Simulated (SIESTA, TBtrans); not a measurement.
# Green-function transport: 3 atomic layers of Ge(001) between NiSi2(001) leads (relaxed at zero bias, lead layers held), part 2 of 3

Aim: how much does the transmission of 3 atomic layers of Ge(001) between NiSi2(001) leads (relaxed at zero bias, lead layers held) hang on the level of theory, and what does each level cost? The current runs along the third cell vector; the first and last atoms are layers of the leads.

SIESTA 5.4.2 and TBtrans 5.4.2; PBE, numerical atomic orbitals (DZP), PseudoDojo norm-conserving files converted to PSML; other levels are named step by step (the session's first sound run).

So far. Step 2 (Relaxation with the leads held): The path lists 10 of the run's 15 geometries, picked evenly, with step numbers rebuilt afterwards that can be off by one. From the first geometry to the last the energy changes by -0.774 eV. Step 3 (Bulk run of the lead): SIESTA lists orbital radii in bohr. The longest on the lead's atoms, 6.84 bohr, is 3.62 Å, so two such orbitals overlap up to 7.24 Å; the nearest atoms of layers two apart are 12.39 Å apart.

**4. Self-consistent junction, 0 V, case PBE, DZP, periodic**

This step: PBE, numerical atomic orbitals (DZP), PseudoDojo norm-conserving files converted to PSML; periodic run of the junction (SIESTA 5.4.2).

System of this step: 3 atomic layers of Ge(001) between NiSi2(001) leads as built, then relaxed. The cell holds 41 atoms: 12 Ni, 26 Si and 3 Ge. Its edges and angles: a = 3.847 Å, b = 3.847 Å, c = 38.584 Å, α = 90.0°, β = 90.0°, γ = 90.0°. Regions: left electrode layer, 12 atoms (4 Ni and 8 Si); scattering region, 17 atoms (4 Ni, 10 Si and 3 Ge); right electrode layer, 12 atoms (4 Ni and 8 Si). The structure's axis is c.

The junction runs as a periodic cell, and its Hamiltonian is saved for the transmission.

Contents of DEV.fdf:

```
SystemLabel DEV
NumberOfAtoms 41
NumberOfSpecies 3
%block ChemicalSpeciesLabel
  1 28 Ni
  2 14 Si
  3 32 Ge
%endblock ChemicalSpeciesLabel
LatticeConstant 1.0 Ang
%block LatticeVectors
  3.846661 0.000000 0.000000
  0.000000 3.846661 0.000000
  0.000000 0.000000 38.584000
%endblock LatticeVectors
AtomicCoordinatesFormat Ang
%block AtomicCoordinatesAndAtomicSpecies
  0.000000 0.000000 0.680000 1
  1.923330 0.000000 2.040000 2
  0.000000 1.923330 2.040000 2
  1.923330 1.923330 3.400000 1
  1.923330 0.000000 4.760000 2
  0.000000 1.923330 4.760000 2
  0.000000 0.000000 6.120000 1
  1.923330 0.000000 7.480000 2
  0.000000 1.923330 7.480000 2
  1.923330 1.923330 8.840000 1
  1.923330 0.000000 10.200000 2
  0.000000 1.923330 10.200000 2
  -0.000002 -0.000002 11.482782 1
  1.923330 -0.000002 12.769341 2
  -0.000002 1.923333 12.784280 2
  1.923329 1.923328 14.074036 1
  1.923333 -0.000001 15.301713 2
  -0.000001 1.923334 15.438019 2
  0.000018 0.000015 17.018815 3
  1.923345 -0.000063 18.610722 3
  1.923171 1.923265 20.205251 3
  1.923338 -0.000027 21.938548 2
  -0.000112 1.923332 21.798682 2
  0.000009 0.000002 23.172951 1
  1.923331 0.000002 24.500791 2
  0.000006 1.923331 24.487697 2
  1.923332 1.923331 25.803086 1
  1.923332 0.000000 27.102020 2
  -0.000001 1.923331 27.106670 2
  0.000000 0.000000 28.384000 1
  1.923330 0.000000 29.744000 2
  0.000000 1.923330 29.744000 2
  1.923330 1.923330 31.104000 1
  1.923330 0.000000 32.464000 2
  0.000000 1.923330 32.464000 2
  0.000000 0.000000 33.824000 1
  1.923330 0.000000 35.184000 2
  0.000000 1.923330 35.184000 2
  1.923330 1.923330 36.544000 1
  1.923330 0.000000 37.904000 2
  0.000000 1.923330 37.904000 2
%endblock AtomicCoordinatesAndAtomicSpecies
XC.Functional GGA
XC.Authors PBE
PAO.BasisSize DZP
PAO.EnergyShift 0.01 Ry
PAO.SplitNorm 0.15
Mesh.Cutoff 300 Ry
ElectronicTemperature 300 K
Spin non-polarized
MaxSCFIterations 200
SCF.MustConverge true
SCF.DM.Tolerance 0.0001
SCF.H.Tolerance 0.001 eV
SCF.Mixer.Method Pulay
SCF.Mixer.Weight 0.05
SCF.Mixer.History 10
WriteMullikenPop 1
%block kgrid.MonkhorstPack
  8 0 0 0.0
  0 8 0 0.0
  0 0 2 0.0
%endblock kgrid.MonkhorstPack
%block TS.Elecs
  Left
  Right
%endblock TS.Elecs
%block TS.Elec.Left
  HS ELEC.TSHS
  DM-init bulk
  chemical-potential Left
  semi-inf-direction -A3
  electrode-position 1
  bulk true
  Eta 0.0001 eV
  Out-of-core true
  tbt.Out-of-core false
%endblock TS.Elec.Left
%block TS.Elec.Right
  HS ELEC.TSHS
  DM-init bulk
  chemical-potential Right
  semi-inf-direction +A3
  electrode-position end -1
  bulk true
  Eta 0.0001 eV
  Out-of-core true
  tbt.Out-of-core false
%endblock TS.Elec.Right
%block TS.ChemPots
  Left
  Right
%endblock TS.ChemPots
%block TS.ChemPot.Left
  mu V/2
  contour.eq
    begin
      C-Left
      T-Left
    end
%endblock TS.ChemPot.Left
%block TS.Contour.C-Left
  part circle
  from -130.0 eV + V/2 to -10 kT + V/2
  points 40
  method g-legendre
%endblock TS.Contour.C-Left
%block TS.Contour.T-Left
  part tail
  from prev to inf
  points 10
  method g-fermi
%endblock TS.Contour.T-Left
%block TS.ChemPot.Right
  mu -V/2
  contour.eq
    begin
      C-Right
      T-Right
    end
%endblock TS.ChemPot.Right
%block TS.Contour.C-Right
  part circle
  from -130.0 eV - V/2 to -10 kT - V/2
  points 40
  method g-legendre
%endblock TS.Contour.C-Right
%block TS.Contour.T-Right
  part tail
  from prev to inf
  points 10
  method g-fermi
%endblock TS.Contour.T-Right
TS.Elecs.Neglect.Principal true
TS.Contours.Eq.Pole 2.5 eV
%block TS.Contours.nEq
  neq
%endblock TS.Contours.nEq
%block TS.Contour.nEq.neq
  part line
  from -|V|/2 - 5 kT to |V|/2 + 5 kT
  delta 0.02 eV
  method mid-rule
%endblock TS.Contour.nEq.neq
Diag.ParallelOverK true
SaveElectrostaticPotential true
DM.UseSaveDM true
SolutionMethod diagon
TS.HS.Save true
```

Launch:

```console
$ OMP_NUM_THREADS=1 mpirun -n 4 siesta DEV.fdf > periodic.scf0.out
```

The log of the run:

```text
[set-up: chosen lines alone; mixer, timer, moment and ruler lines and repeats of a warning are left out throughout]
                           *  WELCOME TO SIESTA  *
reinit: Reading from file DEV.fdf
reinit: System Label: DEV
Semicore shell(s) with  8 electrons included in the valence for Ni
Semicore shell(s) with 10 electrons included in the valence for Ge
# WARNING: This information might be incomplete!
siesta: System type = bulk
initatomlists: Number of atoms, orbitals, and projectors:     41   620   738
redata: Spin configuration                          = none
redata: Mesh Cutoff                                 =   300.0000 Ry
redata: Max. number of SCF Iter                     =      200
Total number of electrons:   362.000000
siesta: k-grid: Number of k-points = 77
Attempting to read DM from file... Failed...
InitMesh: MESH = 48 x 48 x 432 = 995328
InitMesh: Mesh cutoff (required, used) =   300.000   346.462 Ry
[...]
iscf     Eharris(eV)        E_KS(eV)     FreeEng(eV)     dDmax    Ef(eV) dHmax(eV)
   scf:    1   -63548.519163   -64610.707919   -64610.729467  1.608860 -2.485691 76.665111
   scf:    2   -56547.467790   -62328.630316   -62328.669732  0.646330 -3.261673360.332686
   scf:    3   -64751.158913   -64952.960674   -64952.987139  0.586667 -2.854738 43.453943
   scf:    4   -65039.516468   -65008.824948   -65008.851469  0.125563 -3.039608 31.387230
   scf:    5   -64988.007908   -65017.198222   -65017.223595  0.072275 -3.166102 39.063819
   scf:    6   -65046.460627   -65049.008945   -65049.031143  0.093903 -3.470673 25.851310
   scf:    7   -65065.254753   -65061.251967   -65061.277468  0.046431 -3.600420  6.986741
   scf:    8   -65062.497007   -65062.178166   -65062.206199  0.011348 -3.624300  2.413008
   scf:    9   -65062.157167   -65062.293806   -65062.323413  0.012610 -3.635661  2.596862
   scf:   10   -65062.334118   -65062.385955   -65062.416245  0.028801 -3.649967  2.873030
   scf:   11   -65062.288652   -65062.598276   -65062.627388  0.022029 -3.649854  2.717940
   scf:   12   -65062.826656   -65062.760569   -65062.791369  0.022412 -3.656125  1.278606
   scf:   13   -65062.803820   -65062.796417   -65062.827654  0.006702 -3.663450  0.234718
   scf:   14   -65062.812303   -65062.805386   -65062.836811  0.009522 -3.666225  0.234123
   scf:   15   -65062.808092   -65062.806908   -65062.838471  0.002832 -3.666515  0.129433
   scf:   16   -65062.808832   -65062.808021   -65062.839620  0.002794 -3.666554  0.109298
   scf:   17   -65062.808895   -65062.808606   -65062.840340  0.003095 -3.667136  0.046067
   scf:   18   -65062.808795   -65062.808724   -65062.840460  0.000891 -3.667221  0.030715
   scf:   19   -65062.808809   -65062.808769   -65062.840510  0.000325 -3.667118  0.026240
   scf:   20   -65062.808854   -65062.808814   -65062.840554  0.000361 -3.666879  0.018575
   scf:   21   -65062.808865   -65062.808841   -65062.840573  0.000198 -3.666706  0.018190
   scf:   22   -65062.808883   -65062.808863   -65062.840586  0.000180 -3.666496  0.014239
   scf:   23   -65062.808899   -65062.808882   -65062.840592  0.000253 -3.666303  0.010655
   scf:   24   -65062.808888   -65062.808885   -65062.840594  0.000053 -3.666278  0.008317
   scf:   25   -65062.808889   -65062.808887   -65062.840595  0.000075 -3.666232  0.004547
   scf:   26   -65062.808891   -65062.808889   -65062.840596  0.000085 -3.666225  0.001617
   scf:   27   -65062.808892   -65062.808891   -65062.840596  0.000039 -3.666217  0.001083
   scf:   28   -65062.808893   -65062.808892   -65062.840597  0.000016 -3.666205  0.000879
SCF Convergence by DM+H criterion
max |DM_out - DM_in|         :     0.0000157419
max |H_out - H_in|      (eV) :     0.0008788669
SCF cycle converged after 28 iterations
[...]
siesta: E_KS(eV) =           -65062.8089
[...]
Max    0.672018    constrained
[...]
siesta: Final energy (eV):
siesta:  Band Struct. =  -10456.479591
siesta:       Kinetic =   32417.516790
siesta:       Hartree =   27303.532440
siesta:         Edftu =       0.000000
siesta:       Eso     =       0.000000
siesta:    Ext. field =       0.000000
siesta:         Exch. =   -9309.321861
siesta:         Corr. =    -603.371356
siesta:     Bulk bias =       0.000000
siesta:   Exch.-corr. =   -9912.693217
siesta:  Ion-electron =  -87843.197402
siesta:       Ion-ion =  -27027.967502
siesta:       Ekinion =       0.000000
siesta: D3 dispersion =       0.000000
siesta:         Total =  -65062.808892
siesta:         Fermi =      -3.666205
[...]
WARNING: BASIS_ENTHALPY and BASIS_HARRIS_ENTHALPY files are deprecated. They will be removed in future releases.
[...]
Job completed
Job completed
```

It took 16 min on 4 MPI ranks of Intel Xeon Platinum 8259CL at 2.50GHz (Skylake/Cascade Lake), shared host; peak memory 1.9 GiB.

This step gave:

* free energy: -65062.8406 eV
* Fermi energy: -3.666 eV
* orbitals: 620
* lead step: -0.04928 eV

This run is periodic; the leads' self-energies come in only at the next step. Counted from each run's Fermi level, the end layer's on-site energies lie 0.049 eV from those of the bulk electrode, a small step on average.

**5. T(E) at 0 V, case PBE, DZP, periodic**

This step: PBE, numerical atomic orbitals (DZP), PseudoDojo norm-conserving files converted to PSML; Hamiltonian of the periodic cell between leads' self-energies (TBtrans 5.4.2).

T(E) comes from the Green function of the saved Hamiltonian with both leads attached, energy by energy.

Contents of TBT.fdf:

```
TS.Voltage 0 eV
TBT.HS DEV.TSHS
%block TBT.k
  14 0 0 0.0
  0 14 0 0.0
  0 0 1 0.0
%endblock TBT.k
%block TBT.Contour.line
  from -1.02 eV to 1.02 eV
  delta 0.04 eV
  method mid-rule
%endblock TBT.Contour.line
TBT.T.Bulk true
TBT.DOS.Gf true
TBT.T.Eig 0
TBT.Elecs.Eta 0.0001 eV
%include DEV.fdf
```

Launch:

```console
$ OMP_NUM_THREADS=1 mpirun -n 4 tbtrans TBT.fdf > periodic.tbt0.out
```

The log of the run:

```text
[set-up: chosen lines alone; mixer, timer, moment and ruler lines and repeats of a warning are left out throughout]
                           *  WELCOME TO TBtrans  *
reinit: Reading from file TBT.fdf
reinit: System Label: DEV
tbt: Number of transport k-points = 100
tbt: Electronic temperature (reference)             =  300.0000 K
tbt: No applied bias
tbt:           >> Electrodes <<
tbt: >> Left
tbt:   Chemical shift                               =    0.000000 eV
tbt:   Electronic temperature                       =  300.000000 K
tbt:   Electrode self-energy imaginary Eta          =  0.1000E-03 eV
tbt: >> Right
tbt:   Chemical shift                               =    0.000000 eV
tbt:   Electronic temperature                       =  300.000000 K
tbt:   Electrode self-energy imaginary Eta          =  0.1000E-03 eV
ts:              >> TBtrans contour <<
 Left principal cell is perfect!
 Right principal cell is perfect!
Region (17): [A]-device
  [ 13 -- 29 ]
  [ 1 -- 12 ]
  [ 13 -- 19 ]
  [ 30 -- 41 ]
  [ 22 -- 29 ]
Region (3): [TRI] device region
tbt: [memory] sum of electrode and sparse: 25.015 MB
tbt: Estimated file size of DEV.TBT.nc: 12.131 MB
[...]
Currents (ensure entire Fermi function window):
Left -> Right, V [V] / I [A]:  0.00000     V /  0.00000     A
Left -> Right, V [V] / P [W]:  0.00000     V /  0.00000     W
```

Run time: 15 min. Hardware: 4 MPI ranks; peak memory 0.34 GiB.

Numbers from this step:

```
transmission at the Fermi level : 0.4038
open channels of the lead       : 0.9840
conductance                     : 0.3907 G₀
conductance per area            : 2.05e14 S/m²
```

One spin. Transmission against energy, zero at the Fermi level:

```csv
energy (eV),transmission
-1.000,0.454
-0.920,0.434
-0.880,0.483
-0.840,0.489
-0.800,0.447
-0.720,0.407
-0.640,0.422
-0.600,0.413
-0.520,0.371
-0.440,0.306
-0.360,0.306
-0.320,0.286
-0.240,0.249
-0.160,0.395
-0.120,0.402
-0.040,0.368
0.000,0.404
0.040,0.393
0.120,0.463
0.160,0.506
0.240,0.452
0.320,0.504
0.360,0.528
0.440,0.538
0.520,0.540
0.600,0.550
0.640,0.541
0.720,0.548
0.800,0.697
0.880,0.734
0.920,0.829
0.960,0.833
1.000,0.759
```

At the mean Fermi level; k in fractions of b1, b2. Transmission by k, the first 40 of 100 rows:

```csv
k1,k2,weight,t
-0.4286,0,0.0102,1.34e-9
-0.3571,0,0.0102,3.89e-4
-0.2857,0,0.0102,0.1965
-0.2143,0,0.0102,1.312
-0.1429,0,0.0102,1.26
-0.07143,0,0.0102,1.447
0,0,0.005102,1.869
0.5,0,0.005102,4.08e-10
-0.4286,0.07143,0.0102,9.09e-11
-0.3571,0.07143,0.0102,1.69e-9
-0.2857,0.07143,0.0102,0.9073
-0.2143,0.07143,0.0102,0.3452
-0.1429,0.07143,0.0102,0.8112
-0.07143,0.07143,0.0102,1.408
0,0.07143,0.0102,1.408
0.07143,0.07143,0.0102,1.408
0.1429,0.07143,0.0102,0.8112
0.2143,0.07143,0.0102,0.3452
0.2857,0.07143,0.0102,0.9073
0.3571,0.07143,0.0102,1.69e-9
0.4286,0.07143,0.0102,9.09e-11
0.5,0.07143,0.0102,5.11e-11
-0.4286,0.1429,0.0102,1.09e-8
-0.3571,0.1429,0.0102,5.61e-8
-0.2857,0.1429,0.0102,1.72e-8
-0.2143,0.1429,0.0102,0.6809
-0.1429,0.1429,0.0102,0.8627
-0.07143,0.1429,0.0102,0.7994
0,0.1429,0.0102,1.095
0.07143,0.1429,0.0102,0.7994
0.1429,0.1429,0.0102,0.8627
0.2143,0.1429,0.0102,0.6809
0.2857,0.1429,0.0102,1.72e-8
0.3571,0.1429,0.0102,5.61e-8
0.4286,0.1429,0.0102,1.09e-8
0.5,0.1429,0.0102,3.80e-9
-0.4286,0.2143,0.0102,1.07e-8
-0.3571,0.2143,0.0102,0.9984
-0.2857,0.2143,0.0102,0.5355
-0.2143,0.2143,0.0102,0.2689
```

Mulliken DOS an atom, one spin over height of the atomic layer and energy from the Fermi level.

Ten even steps from '0' (0.05 states/eV) to '9' (0.95 states/eV), each cell a mean:
```
111111111111
111111121111
111111111111
111111111110
101111111110
101001111010
228941112110
101001001010
101001001010
101001001010
101001111010
001101001000
101001001010
101000001010
001000001010
100000000000
000000001010
000000000000
000000000000
000000000000
000000000000
100000000010
```
Columns: height of the atomic layer (Å) from 11.5 to 27.1 (not evenly spaced); rows upwards: energy from the Fermi level (eV) from -1 to 1.

One spin. The open channels of the lead by energy, zero at the Fermi level:

```csv
energy (eV),open channels of the lead
-1.000,1.24
-0.920,1.12
-0.800,0.994
-0.720,0.872
-0.600,0.954
-0.520,0.933
-0.440,0.831
-0.320,0.894
-0.240,0.841
-0.160,1.00
-0.040,0.943
0.000,0.984
0.040,1.02
0.160,1.23
0.240,1.21
0.320,1.37
0.440,1.43
0.520,1.51
0.600,1.53
0.720,1.56
0.800,1.82
0.920,2.02
1.000,1.90
```

One spin; device region. Density of states, device against energy, zero at the Fermi level; read off at these points:

```csv
energy (eV),"density of states, device (states/eV)"
-1.000,1.52
-0.920,1.48
-0.880,1.43
-0.800,1.43
-0.720,1.17
-0.680,1.90
-0.640,1.24
-0.600,1.37
-0.520,1.87
-0.440,1.30
-0.360,1.72
-0.320,2.09
-0.240,1.89
-0.160,1.94
-0.120,2.05
-0.040,1.67
0.000,2.13
0.040,2.41
0.120,2.16
0.160,2.24
0.240,1.90
0.320,2.16
0.360,2.31
0.400,9.58
0.440,3.50
0.520,2.83
0.600,2.89
0.640,2.52
0.720,2.96
0.800,2.86
0.880,3.73
0.920,3.05
1.000,2.91
```

The conductance is 0.391 G0. By hand: With G0 = 2e²/h = 77.48 µS, G = 0.391 × 77.48 µS = 30.3 µS, a resistance of 33.0 kΩ a cell. Per area that is a resistance of 0.00489 Ω µm², or 2.96 fΩ m² once the contact resistance of the lead's 0.9904 channels (thermal mean) is taken off.

(Continued in part 3 of 3.)

[Logs are printed without paths, hosts, clocks, repeated set-up lines and the standing remarks that a program may print on its own settings, such as how far it seeks lower states.]

[Hosts, paths, dates, database ids (printed as entryN), source tags and the programs' standing remarks are cut or masked in the printed files.]

[The hand estimate by Mott's formula is printed only where it lies within 25 % of the full integral.]
